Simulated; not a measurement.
# Pd in Cu(111), 2x2: scattering by a point defect, part 3 of 3

Aim: the resistance that Pd in Cu(111), 2x2 adds to the host.

unnamed code; plane-wave DFT, PBE, PAW files; ballistic transport by layer matching (Landauer), zero bias; PAW set soft_1 (the session's first sound run).

So far, resistivity per at.% scaled from this dense plane, with the factor 3/4 for isotropic scattering (µΩ cm): step 3 (resistance at ideal sites) 0.798.

### 5. Transmission after relaxation, relaxed yes

The transmission is solved again on the relaxed atoms.

This step: plane-wave DFT, PBE, PAW files; ballistic transport by layer matching (Landauer), zero bias; PAW set soft_1.

File input.yaml:

```yaml
crystal:
  lattice:
    - [5.1123254594, 0.0, 0.0]
    - [-2.5561627297, 4.4274037203, 0.0]
    - [-1.2780813649, 0.73790062, 22.9580794202]
  atoms:
    - { symbol: Cu, position: [0.0075757576, 0.9924242424, 0.0454545455] }
    - { symbol: Cu, position: [0.0075757576, 0.4924242424, 0.0454545455] }
    - { symbol: Cu, position: [0.5075757576, 0.9924242424, 0.0454545455] }
    - { symbol: Cu, position: [0.5075757576, 0.4924242424, 0.0454545455] }
    - { symbol: Cu, position: [0.1893939394, 0.3106060606, 0.1363636364] }
    - { symbol: Cu, position: [0.1893939394, 0.8106060606, 0.1363636364] }
    - { symbol: Cu, position: [0.6893939394, 0.3106060606, 0.1363636364] }
    - { symbol: Cu, position: [0.6893939394, 0.8106060606, 0.1363636364] }
    - { symbol: Cu, position: [0.3712121212, 0.1287878788, 0.2272727273] }
    - { symbol: Cu, position: [0.3712121212, 0.6287878788, 0.2272727273] }
    - { symbol: Cu, position: [0.8712121212, 0.1287878788, 0.2272727273] }
    - { symbol: Cu, position: [0.8712121212, 0.6287878788, 0.2272727273] }
    - { symbol: Cu, position: [0.0522327748, 0.9467482415, 0.3174137724] }
    - { symbol: Cu, position: [0.0528428682, 0.4471571318, 0.317150203] }
    - { symbol: Cu, position: [0.5531818792, 0.9468181208, 0.3173893082] }
    - { symbol: Cu, position: [0.5532517585, 0.4477672252, 0.3174137724] }
    - { symbol: Cu, position: [0.2330215032, 0.2669784968, 0.407107927] }
    - { symbol: Cu, position: [0.2329674013, 0.762493507, 0.4071024972] }
    - { symbol: Cu, position: [0.737506493, 0.2670325987, 0.4071024972] }
    - { symbol: Cu, position: [0.7346712072, 0.7653287928, 0.4085288372] }
    - { symbol: Pd, position: [0.4166666667, 0.0833333333, 0.5] }
    - { symbol: Cu, position: [0.4166666667, 0.5833333333, 0.5] }
    - { symbol: Cu, position: [0.9166666667, 0.0833333333, 0.5] }
    - { symbol: Cu, position: [0.9166666667, 0.5833333333, 0.5] }
    - { symbol: Cu, position: [0.0958268404, 0.8996340679, 0.5928975028] }
    - { symbol: Cu, position: [0.0986621262, 0.4013378738, 0.5914711628] }
    - { symbol: Cu, position: [0.6003118302, 0.8996881698, 0.592892073] }
    - { symbol: Cu, position: [0.6003659321, 0.4041731596, 0.5928975028] }
    - { symbol: Cu, position: [0.2801514542, 0.2198485458, 0.6826106918] }
    - { symbol: Cu, position: [0.2800815748, 0.7188994415, 0.6825862276] }
    - { symbol: Cu, position: [0.7811005585, 0.2199184252, 0.6825862276] }
    - { symbol: Cu, position: [0.7804904652, 0.7195095348, 0.682849797] }
    - { symbol: Cu, position: [0.4621212121, 0.0378787879, 0.7727272727] }
    - { symbol: Cu, position: [0.4621212121, 0.5378787879, 0.7727272727] }
    - { symbol: Cu, position: [0.9621212121, 0.0378787879, 0.7727272727] }
    - { symbol: Cu, position: [0.9621212121, 0.5378787879, 0.7727272727] }
    - { symbol: Cu, position: [0.1439393939, 0.8560606061, 0.8636363636] }
    - { symbol: Cu, position: [0.1439393939, 0.3560606061, 0.8636363636] }
    - { symbol: Cu, position: [0.6439393939, 0.8560606061, 0.8636363636] }
    - { symbol: Cu, position: [0.6439393939, 0.3560606061, 0.8636363636] }
    - { symbol: Cu, position: [0.3257575758, 0.1742424242, 0.9545454545] }
    - { symbol: Cu, position: [0.3257575758, 0.6742424242, 0.9545454545] }
    - { symbol: Cu, position: [0.8257575758, 0.1742424242, 0.9545454545] }
    - { symbol: Cu, position: [0.8257575758, 0.6742424242, 0.9545454545] }
kpoints:
  mp_grid: { grid: [5, 5, 1] }
hamiltonian:
  xc: pbe
  pseudopotentials: { kind: paw, paw: { folder: soft_1 } }
scf:
  occupations: { method: fermi_dirac, width: 0.1 }
output:
  transmission:
    leads: [[0, 4]]
    kmesh: [10, 10]
    e_range: [-0.05, 0.05]
    de: 0.05
  write_potential: true
  write_density: true
  volumetric_format: npy
```

On the command line:

```bash
$ dft run input.yaml --threads 4 --pin off --max-ram 15360MiB --backend cpu --events-out ev --progress --plain --runs-dir out
```

Numbers of over 12 decimals in the logs are rounded to 6 here.

Output:

```text
[...]
Crystal: 44 atoms, lattice volume = 519.641 Å³
Basis set: ecut = 420 eV, 10219 PW (Γ)
Bands: 501, of which v1, the nominal top of the filled ones, is band 418 counted from 1 (417 counted from 0)
Symmetry: 4 space group operations
[...]
k-points: 9 of 25
[...]
SCF iter   1: F=—  HF=-291917.965357 eV  |F-HF|=—  |Δ(HF+E_count)|=         —  Δρ=3.05e-1  dr2=1.96e3  ethr=3.10e-3  ⟨swp⟩=4.6  Hψ=13368  notcnv=0  defer=16
[...]
SCF iter  17: F=-291856.048832 eV  HF=-291856.048832 eV  |F-HF|=7.33e-9  |Δ(HF+E_count)|=   3.66e-8  Δρ=2.38e-6  dr2=2.06e-8  ethr=1.20e-11  ⟨swp⟩=8.1  Hψ=16603  notcnv=0
SCF 1 converged in 17 iterations: F = -291856.048832 eV  dr2 = 2.06e-8
[...]
transmission: 106 of 1054 steps passed
transmission: 214 of 1054 steps passed
[...]
transmission: 1054 of 1054 steps passed
SCF converged after 17 iterations
Free energy (F): -291856.048832 eV
[...]
Internal energy: -291855.492582 eV  (E = F + TS)
E sigma→0 (E₀):  -291855.770707 eV
Entropy (-TS):   -0.556251 eV (-12.642 meV/atom)
Fermi energy:    16.528526 eV
[...]
--- Band table (eV; the first three rows and the last of 9) ---
  k-point 0: bands = [... 414 lower, 16.4156, 16.8293, 16.8444, 17.1516, 17.1955, 17.1969, 17.2266, 17.4277, ... 79 higher]
  k-point 1: bands = [... 414 lower, 16.3232, 16.3290, 16.4028, 16.4925, 16.5827, 16.6094, 16.6490, 16.7782, ... 79 higher]
  k-point 2: bands = [... 414 lower, 16.3228, 16.3369, 16.4262, 16.4952, 16.6013, 16.7693, 16.9533, 17.0689, ... 79 higher]
  k-point 8: bands = [... 414 lower, 16.3415, 16.4294, 16.4426, 16.4667, 16.5373, 16.6933, 16.7143, 16.8384, ... 79 higher]
--- Transmission ---
  basis      : 199 plane waves across, 34 finite elements along
  points     : 31, standing for a mesh of 10 x 10
[...]
channels       : 3.210000e0 a spin
[...]
junction   : crystal 0 to crystal 0, 0.70 to 21.57 Å
    transmission   : 2.969852e0 a spin
[...]
```

Run time: 4.5 min. Hardware: 4 threads of Arm Neoverse V1, shared host; peak memory 5.1 GiB; 17 min of CPU time.

Numbers from this step:

- free energy: -291856.0488 eV
- energy at zero smearing: -291855.7707 eV
- open channels per spin nearest the Fermi level: 3.21
- step of the lead's potential: 5.2 meV

Per spin. The transmission, zone mean by energy, zero at the Fermi level:

```csv
energy (eV),"transmission, zone mean"
-0.0500,2.93
0.0000,2.97
0.0500,2.98
```

Transmission over k1 and k2. At 0.0000 eV from the Fermi level.

Values, 10 rows by 10 columns:
```
2.86 3.13 2.89 2.92 2.89 3.13 2.86 2.88 2.88 2.88
2.90 2.89 3.39 2.92 2.92 3.39 2.89 2.89 2.88 2.88
2.90 2.92 2.92 3.69 2.52 3.69 2.92 2.92 2.89 2.88
2.86 2.89 2.92 2.52 2.94 2.93 2.53 2.92 2.89 2.86
3.04 3.13 3.39 3.69 2.93 2.93 2.93 3.69 3.39 3.13
2.86 2.86 2.89 2.92 2.53 2.93 2.94 2.52 2.92 2.89
2.90 2.88 2.89 2.92 2.92 3.69 2.52 3.69 2.92 2.92
2.90 2.88 2.88 2.89 2.89 3.39 2.92 2.92 3.39 2.89
2.86 2.88 2.88 2.88 2.86 3.13 2.89 2.92 2.89 3.13
3.05 2.86 2.90 2.90 2.86 3.04 2.86 2.90 2.90 2.86
```
Columns: k1 (b1) from -0.5 to 0.4; rows upwards: k2 (b2) from -0.5 to 0.4.

Over the solved energies the transmission per spin lies between 2.93 and 2.98, out of 3.21 channels of the lead on average (up to 3.21).

### 6. Resistance after relaxation

This step: plane-wave DFT, PBE, PAW files; ballistic transport by layer matching (Landauer), zero bias; area resistance of the defect plane and resistivity an atomic per cent; PAW set soft_1.

Numbers from this step:

```yaml
area_resistance: 0.07674 fΩ m²
t_over_the_leads_mean_channel_count: 0.9222
resistivity_per_at_scaled_from_this_dense_plane_with_the_factor_3_over_4_for_isotropic_scattering: 1.103 µΩ cm
```

Averaged over the energies near the Fermi level, 92.2 % of the channels pass, which makes 0.0767 fΩ m², against 0.0555 on ideal sites.

### 7. Outcome

```yaml
share_of_channels_that_pass_rigid: 0.944
area_resistance_rigid: 0.0555 fΩ m²
resistivity_per_at_from_the_area_resistance_times_3_over_4_rigid: 0.798 µΩ cm
share_of_channels_that_pass_relaxed: 0.922
area_resistance_relaxed: 0.0767 fΩ m²
resistivity_per_at_from_the_area_resistance_times_3_over_4_relaxed: 1.10 µΩ cm
```

**Reading.** The plane of defects adds 0.077 fΩ m². Scaled to one atomic per cent that is 1.5 µΩ cm as it stands and 1.1 with the factor 3/4 for isotropic scattering on a spherical Fermi surface. These are rough estimates of the dilute value, not bounds. One Pd in each 2x2 cell reflects 7.8 % of the lead's channels. The relaxed cell differs by 38 % in resistance; between the two runs the lead's own channel count goes from 3.15 to 3.21, so sampling may have a part in it. The defects form a dense periodic sheet that scatters coherently, unlike a dilute random alloy. T and N are means over the solved energies nearest the Fermi level.

[Logs are printed without paths, hosts, clocks, repeated set-up lines and the standing remarks that a program may print on its own settings, such as how far it seeks lower states.]

[Hosts, paths, dates, database ids (printed as entryN), source tags and the programs' standing remarks are cut or masked in the printed files.]
